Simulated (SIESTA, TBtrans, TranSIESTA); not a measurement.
# Green-function transport: Pt chain with one bond drawn out by 2.0 Å, part 5 of 5

Wanted: T(E) and the current-voltage curve of Pt chain with one bond drawn out by 2.0 Å. The current runs along the third cell vector; the first and last atoms are layers of the leads.

SIESTA 5.4.2, TranSIESTA 5.4.2 and TBtrans 5.4.2; LDA, numerical atomic orbitals (DZP), PseudoDojo norm-conserving files converted to PSML; Green functions with half-infinite leads (the session's first sound run).

So far, transmission at the Fermi level: step 4 (transmission at zero bias) 0.183; step 6 (bias 0.1 V) 0.183; step 8 (bias 0.2 V) 0.182; step 10 (bias 0.4 V) 0.180; step 11 (bias 0.7 V) 0.172.

## Step 14: Transmission and current under bias, case bias reversed, bias -0.1 V

This step: LDA, numerical atomic orbitals (DZP), PseudoDojo norm-conserving files converted to PSML; open system by non-equilibrium Green functions (TBtrans 5.4.2).

The input, TBT.fdf:

```
TS.Voltage -0.1 eV
%block TBT.k
  1 0 0 0.0
  0 1 0 0.0
  0 0 1 0.0
%endblock TBT.k
%block TBT.Contour.line
  from -2.0125 eV to 2.0125 eV
  delta 0.025 eV
  method mid-rule
%endblock TBT.Contour.line
TBT.T.Bulk true
TBT.DOS.Gf true
TBT.T.Eig 3
TBT.Elecs.Eta 0.0001 eV
TBT.DOS.A true
TBT.Current.Orb true
%include DEV.fdf
```

Run with:

```sh
$ OMP_NUM_THREADS=1 mpirun -n 4 tbtrans TBT.fdf > reverse.tbt-0.1.out
```

The program printed:

```text
[set-up: chosen lines alone; mixer, timer, moment and ruler lines and repeats of a warning are left out throughout]
                           *  WELCOME TO TBtrans  *
reinit: Reading from file TBT.fdf
reinit: System Label: DEV
tbt: Number of transport k-points = 1
tbt: Electronic temperature (reference)             =  300.0000 K
tbt: Voltage                                        =   -0.1000 Volts
tbt:           >> Electrodes <<
tbt: >> Left
tbt:   Chemical shift                               =   -0.050000 eV
tbt:   Electronic temperature                       =  300.000000 K
[...]
tbt:   Chemical shift                               =    0.050000 eV
tbt:   Electronic temperature                       =  300.000000 K
tbt:   Electrode self-energy imaginary Eta          =  0.1000E-03 eV
ts:              >> TBtrans contour <<
 Left principal cell is perfect!
 Right principal cell is perfect!
Region (4): [A]-device
  [ 5 -- 8 ]
  [ 1 -- 4 ]
  [ 5 -- 6 ]
  [ 9 -- 12 ]
  [ 7 -- 8 ]
Region (4): [TRI] device region
tbt: [memory] sum of electrode and sparse: 924.977 kB
tbt: Estimated file size of DEV.TBT.nc: 2.192 MB
[...]
Currents (ensure entire Fermi function window):
Left -> Right, V [V] / I [A]: -.100000     V / -.707252E-06 A
Left -> Right, V [V] / P [W]: -.100000     V / -.367234E-07 W
```

Elapsed: 2.4 s, on 4 MPI ranks of Arm Neoverse V2, shared host; peak memory 0.21 GiB.

One spin; bias -0.1 V. The transmission by energy, zero at the mean Fermi level:

```
energy (eV)  transmission
     -2.000        0.0209
     -1.900        0.0228
     -1.800        0.0252
     -1.700        0.0289
     -1.600        0.0436
     -1.500        0.0637
     -1.400        0.0700
     -1.300        0.0748
     -1.200        0.0796
     -1.100        0.0847
     -1.000        0.0903
     -0.900        0.0964
     -0.800         0.103
     -0.700         0.110
     -0.600         0.118
     -0.500         0.127
     -0.400         0.137
     -0.300         0.147
     -0.200         0.159
     -0.100         0.171
      0.000         0.183
      0.100         0.194
      0.200         0.203
      0.300         0.207
      0.400         0.214
      0.500         0.219
      0.600         0.224
      0.700         0.227
      0.800         0.232
      0.900         0.238
      1.000         0.244
      1.100         0.250
      1.200         0.257
      1.300         0.264
      1.400         0.272
      1.500         0.281
      1.600         0.290
      1.700         0.300
      1.800         0.310
      1.900         0.321
      2.000         0.333
```

The current is -1.41 μA for both spins, so I/V is 0.183 G0. TBtrans prints one spin, half of that. By hand: Landauer's sum over the window from -0.05 to 0.05 eV: T at five even points is 0.177, 0.180, 0.183, 0.186, 0.188, Simpson's rule gives a mean of 0.183, and I ≈ 77.48 µS × 0.183 × -0.1 V = -1.42 μA, with sharp Fermi edges.

## Step 15: Transmission and current under bias, case bias reversed, bias -0.2 V

The self-consistent run for this step, of the same form as before, is left out; it ended after 15 cycles with 0.03 electron out of balance.

Edit TBT.fdf of step 14 so:

```diff
@@ -1,2 +1,2 @@
-TS.Voltage -0.1 eV
+TS.Voltage -0.2 eV
 %block TBT.k
```

Run with:

```sh
$ OMP_NUM_THREADS=1 mpirun -n 4 tbtrans TBT.fdf > reverse.tbt-0.2.out
```

The program printed:

```text
[set-up: chosen lines alone; mixer, timer, moment and ruler lines and repeats of a warning are left out throughout]
                           *  WELCOME TO TBtrans  *
reinit: Reading from file TBT.fdf
reinit: System Label: DEV
tbt: Number of transport k-points = 1
tbt: Electronic temperature (reference)             =  300.0000 K
tbt: Voltage                                        =   -0.2000 Volts
tbt:           >> Electrodes <<
tbt: >> Left
tbt:   Chemical shift                               =   -0.100000 eV
tbt:   Electronic temperature                       =  300.000000 K
[...]
tbt:   Chemical shift                               =    0.100000 eV
tbt:   Electronic temperature                       =  300.000000 K
tbt:   Electrode self-energy imaginary Eta          =  0.1000E-03 eV
ts:              >> TBtrans contour <<
 Left principal cell is perfect!
 Right principal cell is perfect!
Region (4): [A]-device
  [ 5 -- 8 ]
  [ 1 -- 4 ]
  [ 5 -- 6 ]
  [ 9 -- 12 ]
  [ 7 -- 8 ]
Region (4): [TRI] device region
tbt: [memory] sum of electrode and sparse: 924.977 kB
tbt: Estimated file size of DEV.TBT.nc: 2.192 MB
[...]
Currents (ensure entire Fermi function window):
Left -> Right, V [V] / I [A]: -.200000     V / -.140984E-05 A
Left -> Right, V [V] / P [W]: -.200000     V / -.145791E-06 W
```

Wall time 2.5 s (4 MPI ranks); peak memory 0.21 GiB.

One spin; bias -0.2 V. The transmission by energy, zero at the mean Fermi level:

```
energy (eV)  transmission
     -2.000        0.0210
     -1.800        0.0254
     -1.600        0.0431
     -1.400        0.0700
     -1.200        0.0799
     -1.000        0.0905
     -0.800         0.103
     -0.600         0.118
     -0.400         0.137
     -0.200         0.159
      0.000         0.182
      0.200         0.201
      0.400         0.214
      0.600         0.224
      0.800         0.232
      1.000         0.244
      1.200         0.257
      1.400         0.272
      1.600         0.290
      1.800         0.310
      2.000         0.333
```

The current is -2.82 μA for both spins, so I/V is 0.182 G0. TBtrans prints one spin, half of that.

## Step 16: Self-consistent junction under bias, case bias reversed, bias -0.4 V

This step: LDA, numerical atomic orbitals (DZP), PseudoDojo norm-conserving files converted to PSML; open system by non-equilibrium Green functions (TranSIESTA 5.4.2).

The bias moves on to -0.4 V from the last converged density.

The input, DEV.fdf:

```
SystemLabel DEV
NumberOfAtoms 12
NumberOfSpecies 1
%block ChemicalSpeciesLabel
  1 78 Pt
%endblock ChemicalSpeciesLabel
LatticeConstant 1.0 Ang
%block LatticeVectors
  9.000000 0.000000 0.000000
  0.000000 9.000000 0.000000
  0.000000 0.000000 30.800000
%endblock LatticeVectors
AtomicCoordinatesFormat Ang
%block AtomicCoordinatesAndAtomicSpecies
  4.500000 4.500000 1.200000 1
  4.500000 4.500000 3.600000 1
  4.500000 4.500000 6.000000 1
  4.500000 4.500000 8.400000 1
  4.500000 4.500000 10.800000 1
  4.500000 4.500000 13.200000 1
  4.500000 4.500000 17.600000 1
  4.500000 4.500000 20.000000 1
  4.500000 4.500000 22.400000 1
  4.500000 4.500000 24.800000 1
  4.500000 4.500000 27.200000 1
  4.500000 4.500000 29.600000 1
%endblock AtomicCoordinatesAndAtomicSpecies
XC.Functional LDA
XC.Authors PW92
PAO.BasisSize DZP
PAO.EnergyShift 0.01 Ry
PAO.SplitNorm 0.15
Mesh.Cutoff 300 Ry
ElectronicTemperature 300 K
Spin non-polarized
MaxSCFIterations 120
SCF.MustConverge true
SCF.DM.Tolerance 0.002
SCF.H.Tolerance 0.03 eV
TS.SCF.DM.Tolerance 0.0001
TS.SCF.H.Tolerance 3.675e-04 Ry
SCF.Mixer.Method Pulay
SCF.Mixer.Weight 0.1
SCF.Mixer.History 4
WriteMullikenPop 1
%block kgrid.MonkhorstPack
  1 0 0 0.0
  0 1 0 0.0
  0 0 5 0.0
%endblock kgrid.MonkhorstPack
%block TS.Elecs
  Left
  Right
%endblock TS.Elecs
%block TS.Elec.Left
  HS ELEC.TSHS
  DM-init bulk
  chemical-potential Left
  semi-inf-direction -A3
  electrode-position 1
  bulk true
  Eta 0.0001 eV
  Out-of-core true
  tbt.Out-of-core false
%endblock TS.Elec.Left
%block TS.Elec.Right
  HS ELEC.TSHS
  DM-init bulk
  chemical-potential Right
  semi-inf-direction +A3
  electrode-position end -1
  bulk true
  Eta 0.0001 eV
  Out-of-core true
  tbt.Out-of-core false
%endblock TS.Elec.Right
%block TS.ChemPots
  Left
  Right
%endblock TS.ChemPots
%block TS.ChemPot.Left
  mu V/2
  contour.eq
    begin
      C-Left
      T-Left
    end
%endblock TS.ChemPot.Left
%block TS.Contour.C-Left
  part circle
  from -120.0 eV + V/2 to -10 kT + V/2
  points 40
  method g-legendre
%endblock TS.Contour.C-Left
%block TS.Contour.T-Left
  part tail
  from prev to inf
  points 10
  method g-fermi
%endblock TS.Contour.T-Left
%block TS.ChemPot.Right
  mu -V/2
  contour.eq
    begin
      C-Right
      T-Right
    end
%endblock TS.ChemPot.Right
%block TS.Contour.C-Right
  part circle
  from -120.0 eV - V/2 to -10 kT - V/2
  points 40
  method g-legendre
%endblock TS.Contour.C-Right
%block TS.Contour.T-Right
  part tail
  from prev to inf
  points 10
  method g-fermi
%endblock TS.Contour.T-Right
TS.Elecs.Neglect.Principal true
TS.Contours.Eq.Pole 2.5 eV
%block TS.Contours.nEq
  neq
%endblock TS.Contours.nEq
%block TS.Contour.nEq.neq
  part line
  from -|V|/2 - 5 kT to |V|/2 + 5 kT
  delta 0.02 eV
  method mid-rule
%endblock TS.Contour.nEq.neq
SaveElectrostaticPotential true
DM.UseSaveDM true
SolutionMethod transiesta
TS.Voltage -0.4 eV
TS.SCF.dQ.Converge false
TS.Contours.nEq.Eta 0.005 eV
```

Run with:

```sh
$ OMP_NUM_THREADS=1 mpirun -n 4 siesta DEV.fdf > reverse.scf-0.4.out
```

The program printed:

```text
[...]
initatomlists: Number of atoms, orbitals, and projectors:     12   228   384
siesta: k-grid: Number of k-points = 3
ts: Voltage                                         =   -0.4000 Volts
Attempting to read DM, EDM from TSDE file... Succeeded...
InitMesh: MESH = 96 x 96 x 324 = 2985984
[...]
iscf     Eharris(eV)        E_KS(eV)     FreeEng(eV)     dDmax    Ef(eV) dHmax(eV)
[...]
ts-scf:   13   -52437.732453   -52437.720636   -52437.720636  0.000535 -5.564676  0.019359
ts-q:    71.157    71.240     0.784    71.240     0.789 -0.300E-01
[...]
ts-q:    71.157    71.240     0.784    71.240     0.789 -0.301E-01
ts-scf:   16   -52437.731270   -52437.729557   -52437.729557  0.000050 -5.564676  0.003112
[...]
SCF Convergence by DM+H criterion
max |DM_out - DM_in|         :     0.0000502524
max |H_out - H_in|      (eV) :     0.0031124280
     Q(TS) - Q(dev)          :    -0.0300923591
SCF cycle converged after 16 iterations
Total charge                  [Q]  :    215.96991
Excess charge                [dQ]  : -3.00924E-02
siesta:         Total =  -42603.152255
siesta:         Fermi =      -5.564676
dhscf: Vacuum level (max, mean) =    0.353210    0.001919 eV
Job completed
```

The job ended after 8.5 s (4 MPI ranks; peak memory 1 GiB).

Electrostatic, mean over the points within 1.5 Å of the atoms' projections. Table of potential energy less that at 0 V, bias -0.4 V by z:

```
z (Å)  potential energy less that at 0 V, bias -0.4 V (eV)
    0                                               -0.200
    1                                               -0.197
    2                                               -0.194
    3                                               -0.190
    4                                               -0.188
    5                                               -0.185
    6                                               -0.184
    7                                               -0.184
    8                                               -0.190
    9                                               -0.198
   10                                               -0.198
   11                                               -0.179
   12                                               -0.175
   13                                               -0.208
   14                                               -0.182
   15                                              -0.0589
   16                                               0.0903
   17                                                0.197
   18                                                0.203
   19                                                0.172
   20                                                0.184
   21                                                0.199
   22                                                0.196
   23                                                0.188
   24                                                0.184
   25                                                0.184
   26                                                0.186
   27                                                0.189
   28                                                0.192
   29                                                0.195
   30                                                0.199
```

The open region is not held to a fixed charge; it ends 0.030 electron under neutrality, which can shift levels.

## Step 17: Transmission and current under bias, case bias reversed, bias -0.4 V

This step: LDA, numerical atomic orbitals (DZP), PseudoDojo norm-conserving files converted to PSML; open system by non-equilibrium Green functions (TBtrans 5.4.2).

Edit TBT.fdf of step 15 so:

```diff
@@ -1,2 +1,2 @@
-TS.Voltage -0.2 eV
+TS.Voltage -0.4 eV
 %block TBT.k
```

Run with:

```sh
$ OMP_NUM_THREADS=1 mpirun -n 4 tbtrans TBT.fdf > reverse.tbt-0.4.out
```

The program printed:

```text
[set-up: chosen lines alone; mixer, timer, moment and ruler lines and repeats of a warning are left out throughout]
                           *  WELCOME TO TBtrans  *
reinit: Reading from file TBT.fdf
reinit: System Label: DEV
tbt: Number of transport k-points = 1
tbt: Electronic temperature (reference)             =  300.0000 K
tbt: Voltage                                        =   -0.4000 Volts
tbt:           >> Electrodes <<
tbt: >> Left
tbt:   Chemical shift                               =   -0.200000 eV
tbt:   Electronic temperature                       =  300.000000 K
[...]
tbt:   Chemical shift                               =    0.200000 eV
tbt:   Electronic temperature                       =  300.000000 K
tbt:   Electrode self-energy imaginary Eta          =  0.1000E-03 eV
ts:              >> TBtrans contour <<
 Left principal cell is perfect!
 Right principal cell is perfect!
Region (4): [A]-device
  [ 5 -- 8 ]
  [ 1 -- 4 ]
  [ 5 -- 6 ]
  [ 9 -- 12 ]
  [ 7 -- 8 ]
Region (4): [TRI] device region
tbt: [memory] sum of electrode and sparse: 924.977 kB
tbt: Estimated file size of DEV.TBT.nc: 2.192 MB
[...]
Currents (ensure entire Fermi function window):
Left -> Right, V [V] / I [A]: -.400000     V / -.276931E-05 A
Left -> Right, V [V] / P [W]: -.400000     V / -.576959E-06 W
```

Elapsed: 2.4 s, on 4 MPI ranks; peak memory 0.21 GiB.

One spin; bias -0.4 V. Transmission against energy, zero at the mean Fermi level:

```
energy (eV)  transmission
     -2.000        0.0211
     -1.900        0.0232
     -1.800        0.0314
     -1.700        0.0378
     -1.600        0.0422
     -1.500        0.0471
     -1.400        0.0668
     -1.300        0.0761
     -1.200        0.0809
     -1.100        0.0858
     -1.000        0.0911
     -0.900        0.0970
     -0.800         0.104
     -0.700         0.111
     -0.600         0.119
     -0.500         0.127
     -0.400         0.137
     -0.300         0.147
     -0.200         0.158
     -0.100         0.169
      0.000         0.180
      0.100         0.189
      0.200         0.196
      0.300         0.205
      0.400         0.212
      0.500         0.218
      0.600         0.222
      0.700         0.227
      0.800         0.233
      0.900         0.239
      1.000         0.245
      1.100         0.251
      1.200         0.258
      1.300         0.265
      1.400         0.273
      1.500         0.281
      1.600         0.290
      1.700         0.300
      1.800         0.310
      1.900         0.321
      2.000         0.333
```

The current is -5.54 μA for both spins, so I/V is 0.179 G0. TBtrans prints one spin, half of that.

## Step 18: Comparing the runs

Results by setting:

```
bias (V)  current (A, both spins)
    -0.4                 -5.54e-6
    -0.2                 -2.82e-6
    -0.1                 -1.41e-6
     0.1                  1.41e-6
     0.2                  2.82e-6
     0.4                  5.54e-6
     0.7                  9.39e-6
```

The runs together. Table of transmission by energy, zero at the mean Fermi level:

```
energy (eV)  -0.4 = 0.4  -0.2 = 0.2    -0.1     0.7
    -2.0000      0.0211      0.0210  0.0209  0.0217
    -1.7500      0.0353      0.0273  0.0267  0.0362
    -1.5000      0.0471      0.0607  0.0637  0.0454
    -1.2500      0.0786      0.0775  0.0772  0.0775
    -1.0000      0.0911      0.0905  0.0903  0.0930
    -0.7500       0.107       0.107   0.107   0.108
    -0.5000       0.127       0.127   0.127   0.127
    -0.2500       0.152       0.153   0.153   0.151
     0.0000       0.180       0.182   0.183   0.172
     0.2500       0.200       0.203   0.206   0.195
     0.5000       0.218       0.219   0.219   0.214
     0.7500       0.230       0.230   0.229   0.231
     1.0000       0.245       0.244   0.244   0.246
     1.2500       0.261       0.261   0.261   0.262
     1.5000       0.281       0.281   0.281   0.282
     1.7500       0.305       0.305   0.305   0.306
     2.0000       0.333       0.333   0.333   0.334
```

## Step 19: Current against voltage, case bias reversed

This step: LDA, numerical atomic orbitals (DZP), PseudoDojo norm-conserving files converted to PSML; open system by non-equilibrium Green functions (SIESTA post-processed).

Table of current through one cell, both spins by bias:

```
bias (V)  self-consistent (μA)  from the zero-bias transmission (μA)
   0.000                     0                                     0
  -0.100                 -1.41                                 -1.42
  -0.200                 -2.82                                 -2.83
  -0.400                 -5.54                                 -5.64
```

## Step 20: Results

| Property | Result |
| --- | --- |
| conductance, first run | 0.183 G₀ |
| current at 0.7 V, first run | 9.39 μA |
| current at -0.4 V, bias reversed | -5.54 μA |

The junction conducts 0.183 G0 at zero bias and carries 9.39 μA at 0.7 V. At ±0.4 V the two polarities carry the same current, as the symmetry of the junction demands. The junction passes 4.6 % of what the lead's channels allow. At 0.7 V the self-consistent current is 0.96 times what the zero-bias transmission gives. The geometry stands as built, unrelaxed; at zero bias the first case bears forces up to 1.8 eV/Å on atoms away from the electrode layers. No spin polarisation was allowed, although thin structures of Pt can carry moments. The leads are evenly spaced chains of single atoms, an idealisation: real ones can dimerise or buckle, and some carry moments. Spin-orbit coupling is left out. Of the session's 22 records, 5 are not shown: repeated electrode runs and relaxations, cycles of the same form as earlier ones, some side tests of settings, or summaries that rest on unsound runs.

[Logs are printed without paths, hosts, clocks, repeated set-up lines and the standing remarks that a program may print on its own settings, such as how far it seeks lower states.]

[Hosts, paths, dates, database ids (printed as entryN), source tags and the programs' standing remarks are cut or masked in the printed files.]

[The hand estimate by Mott's formula is printed only where it lies within 25 % of the full integral.]
